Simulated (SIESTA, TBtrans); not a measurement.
# two Cu(111) faces with their outer planes 2.6 Å apart: electron transport, first of a series, part 4 of 4

Aim: the trend of the conductance over a series that starts from two Cu(111) faces with their outer planes 2.6 Å apart. The current runs along the third cell vector; the first and last atoms are layers of the leads.

SIESTA 5.4.2 and TBtrans 5.4.2; PBE, numerical atomic orbitals (DZP), PseudoDojo norm-conserving files converted to PSML; Green functions with half-infinite leads (the session's first sound run).

So far, transmission at the Fermi level: step 4 (T(E) at 0 V, case gap 2.6 Å) 0.705; step 6 (another cell, case gap 3.1 Å) 0.489; step 8 (another cell, case gap 3.6 Å) 0.290; step 10 (another cell, case gap 4.1 Å) 0.167; step 12 (another cell, case gap 4.6 Å) 0.0762. Also open channels of the lead: 0.802 in steps 4, 6, 8, 10 and 12.

In doubt: a PseudoDojo file used here is known to give poor structures and forces (steps 4, 6, 8, 10, 12, 13, 14), which bears on pressures, cells, forces and phonons.

### 13. The junction at zero bias, case gap 5.2 Å

This step: PBE, numerical atomic orbitals (DZP), PseudoDojo norm-conserving files converted to PSML; periodic run of the junction (SIESTA 5.4.2).

Changed here: gap 5.2 Å.

Input file DEV.fdf:

```
SystemLabel DEV
NumberOfAtoms 12
NumberOfSpecies 1
%block ChemicalSpeciesLabel
  1 29 Cu
%endblock ChemicalSpeciesLabel
LatticeConstant 1.0 Ang
%block LatticeVectors
  2.573869 0.000000 0.000000
  1.286934 2.229036 0.000000
  0.000000 0.000000 28.317105
%endblock LatticeVectors
AtomicCoordinatesFormat Ang
%block AtomicCoordinatesAndAtomicSpecies
  0.000000 0.000000 1.050777 1
  1.286934 0.743012 3.152332 1
  2.573869 1.486024 5.253887 1
  0.000000 0.000000 7.355442 1
  1.286934 0.743012 9.456997 1
  2.573869 1.486024 11.558552 1
  0.000000 0.000000 16.758552 1
  1.286934 0.743012 18.860107 1
  2.573869 1.486024 20.961662 1
  0.000000 0.000000 23.063217 1
  1.286934 0.743012 25.164772 1
  2.573869 1.486024 27.266327 1
%endblock AtomicCoordinatesAndAtomicSpecies
XC.Functional GGA
XC.Authors PBE
PAO.BasisSize DZP
PAO.EnergyShift 0.01 Ry
PAO.SplitNorm 0.15
Mesh.Cutoff 300 Ry
ElectronicTemperature 300 K
Spin non-polarized
MaxSCFIterations 200
SCF.MustConverge true
SCF.DM.Tolerance 0.0001
SCF.H.Tolerance 0.001 eV
SCF.Mixer.Method Pulay
SCF.Mixer.Weight 0.05
SCF.Mixer.History 10
WriteMullikenPop 1
%block kgrid.MonkhorstPack
  10 0 0 0.0
  0 10 0 0.0
  0 0 2 0.0
%endblock kgrid.MonkhorstPack
%block TS.Elecs
  Left
  Right
%endblock TS.Elecs
%block TS.Elec.Left
  HS ELEC.TSHS
  DM-init bulk
  chemical-potential Left
  semi-inf-direction -A3
  electrode-position 1
  bulk true
  Eta 0.0001 eV
  Out-of-core true
  tbt.Out-of-core false
%endblock TS.Elec.Left
%block TS.Elec.Right
  HS ELEC.TSHS
  DM-init bulk
  chemical-potential Right
  semi-inf-direction +A3
  electrode-position end -1
  bulk true
  Eta 0.0001 eV
  Out-of-core true
  tbt.Out-of-core false
%endblock TS.Elec.Right
%block TS.ChemPots
  Left
  Right
%endblock TS.ChemPots
%block TS.ChemPot.Left
  mu V/2
  contour.eq
    begin
      C-Left
      T-Left
    end
%endblock TS.ChemPot.Left
%block TS.Contour.C-Left
  part circle
  from -130.0 eV + V/2 to -10 kT + V/2
  points 40
  method g-legendre
%endblock TS.Contour.C-Left
%block TS.Contour.T-Left
  part tail
  from prev to inf
  points 10
  method g-fermi
%endblock TS.Contour.T-Left
%block TS.ChemPot.Right
  mu -V/2
  contour.eq
    begin
      C-Right
      T-Right
    end
%endblock TS.ChemPot.Right
%block TS.Contour.C-Right
  part circle
  from -130.0 eV - V/2 to -10 kT - V/2
  points 40
  method g-legendre
%endblock TS.Contour.C-Right
%block TS.Contour.T-Right
  part tail
  from prev to inf
  points 10
  method g-fermi
%endblock TS.Contour.T-Right
TS.Elecs.Neglect.Principal true
TS.Contours.Eq.Pole 2.5 eV
%block TS.Contours.nEq
  neq
%endblock TS.Contours.nEq
%block TS.Contour.nEq.neq
  part line
  from -|V|/2 - 5 kT to |V|/2 + 5 kT
  delta 0.02 eV
  method mid-rule
%endblock TS.Contour.nEq.neq
Diag.ParallelOverK true
SaveElectrostaticPotential true
DM.UseSaveDM true
SolutionMethod diagon
TS.HS.Save true
```

Started as:

```console
$ OMP_NUM_THREADS=1 mpirun -n 4 siesta DEV.fdf > s5.scf0.out
```

The log of the run:

```text
[...]
initatomlists: Number of atoms, orbitals, and projectors:     12   228   216
siesta: k-grid: Number of k-points = 116
Attempting to read DM from file... Failed...
InitMesh: MESH = 24 x 24 x 300 = 172800
[...]
iscf     Eharris(eV)        E_KS(eV)     FreeEng(eV)     dDmax    Ef(eV) dHmax(eV)
[...]
scf:   25   -61898.588775   -61898.588774   -61898.597509  0.000044 -1.357356  0.001344
   scf:   26   -61898.588778   -61898.588776   -61898.597510  0.000065 -1.357542  0.001749
   scf:   27   -61898.588777   -61898.588777   -61898.597510  0.000037 -1.357617  0.001584
   scf:   28   -61898.588776   -61898.588776   -61898.597510  0.000032 -1.357620  0.000915
[...]
SCF Convergence by DM+H criterion
max |DM_out - DM_in|         :     0.0000315558
max |H_out - H_in|      (eV) :     0.0009146423
SCF cycle converged after 28 iterations
siesta:         Total =  -61898.588776
siesta:         Fermi =      -1.357620
Job completed
```

It took 39 s on 4 MPI ranks of Intel Xeon Platinum 8488C (Sapphire Rapids), shared host; peak memory 0.79 GiB.

Counted from each run's Fermi level, the end layer's on-site energies lie 0.016 eV from those of the bulk electrode, a small step on average.

### 14. Transmission at zero bias, case gap 5.2 Å

This step: PBE, numerical atomic orbitals (DZP), PseudoDojo norm-conserving files converted to PSML; Hamiltonian of the periodic cell between leads' self-energies (TBtrans 5.4.2).

Input file TBT.fdf:

```
TS.Voltage 0 eV
TBT.HS DEV.TSHS
%block TBT.k
  20 0 0 0.0
  0 20 0 0.0
  0 0 1 0.0
%endblock TBT.k
%block TBT.Contour.line
  from -1.02 eV to 1.02 eV
  delta 0.04 eV
  method mid-rule
%endblock TBT.Contour.line
TBT.T.Bulk true
TBT.DOS.Gf true
TBT.T.Eig 0
TBT.Elecs.Eta 0.0001 eV
%include DEV.fdf
```

Started as:

```console
$ OMP_NUM_THREADS=1 mpirun -n 4 tbtrans TBT.fdf > s5.tbt0.out
```

The log of the run:

```text
[set-up: chosen lines alone; mixer, timer, moment and ruler lines and repeats of a warning are left out throughout]
                           *  WELCOME TO TBtrans  *
reinit: Reading from file TBT.fdf
reinit: System Label: DEV
tbt: Number of transport k-points = 202
tbt: Electronic temperature (reference)             =  300.0000 K
tbt: No applied bias
tbt:           >> Electrodes <<
tbt: >> Left
tbt:   Chemical shift                               =    0.000000 eV
tbt:   Electronic temperature                       =  300.000000 K
[...]
tbt:   Chemical shift                               =    0.000000 eV
tbt:   Electronic temperature                       =  300.000000 K
tbt:   Electrode self-energy imaginary Eta          =  0.1000E-03 eV
ts:              >> TBtrans contour <<
 Left principal cell is perfect!
 Right principal cell is perfect!
Region (6): [A]-device
  [ 4 -- 9 ]
  [ 1 -- 3 ]
  [ 4 -- 6 ]
  [ 10 -- 12 ]
  [ 7 -- 9 ]
Region (3): [TRI] device region
tbt: [memory] sum of electrode and sparse: 3.842 MB
tbt: Estimated file size of DEV.TBT.nc: 9.089 MB
[...]
Currents (ensure entire Fermi function window):
Left -> Right, V [V] / I [A]:  0.00000     V /  0.00000     A
Left -> Right, V [V] / P [W]:  0.00000     V /  0.00000     W
```

It took 47 s on 4 MPI ranks; peak memory 0.22 GiB.

One spin. Transmission against energy, zero at the Fermi level:

```
energy (eV)  transmission
     -1.000       0.00725
     -0.920       0.00769
     -0.800       0.00846
     -0.720       0.00897
     -0.600       0.00947
     -0.520       0.00974
     -0.440        0.0105
     -0.320        0.0117
     -0.240        0.0125
     -0.160        0.0133
     -0.040        0.0140
      0.000        0.0138
      0.040        0.0142
      0.160        0.0141
      0.240        0.0153
      0.320        0.0167
      0.440        0.0191
      0.520        0.0208
      0.560        0.0215
      0.600        0.0213
      0.720        0.0187
      0.800        0.0206
      0.880        0.0223
      0.920        0.0211
      1.000        0.0212
```

The conductance is 0.0140 G0, 0.020 times that of the case gap 2.6 Å. Per area that is a resistance of 0.0530 Ω µm².

### 15. Side by side

The runs compared:

```
     case  conductance (G₀)
gap 2.6 Å            0.7046
gap 3.1 Å            0.4887
gap 3.6 Å            0.2897
gap 4.1 Å            0.1674
gap 4.6 Å           0.07710
gap 5.2 Å           0.01396
```

The runs together. Table of transmission by energy, zero at the Fermi level:

```
energy (eV)  gap 2.6 Å  gap 3.1 Å  gap 3.6 Å  gap 4.1 Å  gap 4.6 Å  gap 5.2 Å
     -1.000      0.557      0.401      0.233      0.120     0.0451    0.00725
     -0.920      0.575      0.410      0.238      0.123     0.0474    0.00769
     -0.800      0.599      0.422      0.247      0.132     0.0518    0.00846
     -0.720      0.618      0.432      0.254      0.138     0.0549    0.00897
     -0.600      0.631      0.441      0.259      0.147     0.0579    0.00947
     -0.520      0.628      0.442      0.257      0.138     0.0593    0.00974
     -0.400      0.647      0.455      0.268      0.148     0.0623     0.0109
     -0.320      0.660      0.464      0.275      0.155     0.0664     0.0117
     -0.200      0.685      0.477      0.285      0.165     0.0736     0.0129
     -0.120      0.698      0.483      0.289      0.170     0.0787     0.0135
      0.000      0.705      0.489      0.290      0.167     0.0762     0.0138
      0.120      0.708      0.494      0.292      0.168     0.0840     0.0141
      0.200      0.710      0.499      0.297      0.170     0.0770     0.0147
      0.320      0.715      0.509      0.307      0.181     0.0854     0.0167
      0.400      0.717      0.514      0.313      0.188     0.0919     0.0182
      0.480      0.725      0.519      0.318      0.194     0.0993     0.0200
      0.600      0.727      0.518      0.315      0.191      0.112     0.0213
      0.720      0.738      0.522      0.316      0.187     0.0907     0.0187
      0.800      0.750      0.530      0.323      0.193     0.0975     0.0206
      0.880      0.755      0.536      0.326      0.196      0.104     0.0223
      1.000      0.756      0.543      0.333      0.200     0.0991     0.0212
```

### 16. Trend over the series

This step: conductance over a series of junctions (SIESTA post-processed).

The members are gathered to read the trend.

Conductance against gap:

```
gap (Å)  conductance (G0 = 2e²/h, a cell)
   2.60                             0.705
   3.10                             0.489
   3.60                             0.290
   4.10                             0.167
   4.60                            0.0771
   5.20                            0.0140
```

### 17. Outcome

```
conductance, gap 2.6 Å : 0.705 G₀
conductance, gap 5.2 Å : 0.0140 G₀
```

The conductance goes from 0.705 to 0.0140 G0 as the gap goes from 2.6 to 5.2 Å, falling at every step. Past the first member it decays as exp(−βx) with β = 1.64 per Å on average, but the local slope grows steadily, from 1.0 to 2.8. By hand from the second and last members: ln(0.489 / 0.0140) / (5.2 − 3.1) = 1.69. At the widest members the two faces are nearly out of reach of each other's confined orbitals, so the last points fall too fast. In the case gap 2.6 Å the junction passes 88 % of what the lead's channels allow, close to ballistic. The geometry stands as built, unrelaxed; at zero bias the first case bears forces up to 0.77 eV/Å on atoms away from the electrode layers. The transverse mesh and the energy step were not refined, so the conductance is not shown to be converged. Of the session's 19 records, 5 are not shown: repeated electrode runs and relaxations, cycles of the same form as earlier ones, some side tests of settings, or summaries that rest on unsound runs.

[Logs are printed without paths, hosts, clocks, repeated set-up lines and the standing remarks that a program may print on its own settings, such as how far it seeks lower states.]

[Hosts, paths, dates, database ids (printed as entryN), source tags and the programs' standing remarks are cut or masked in the printed files.]

[The hand estimate by Mott's formula is printed only where it lies within 25 % of the full integral.]
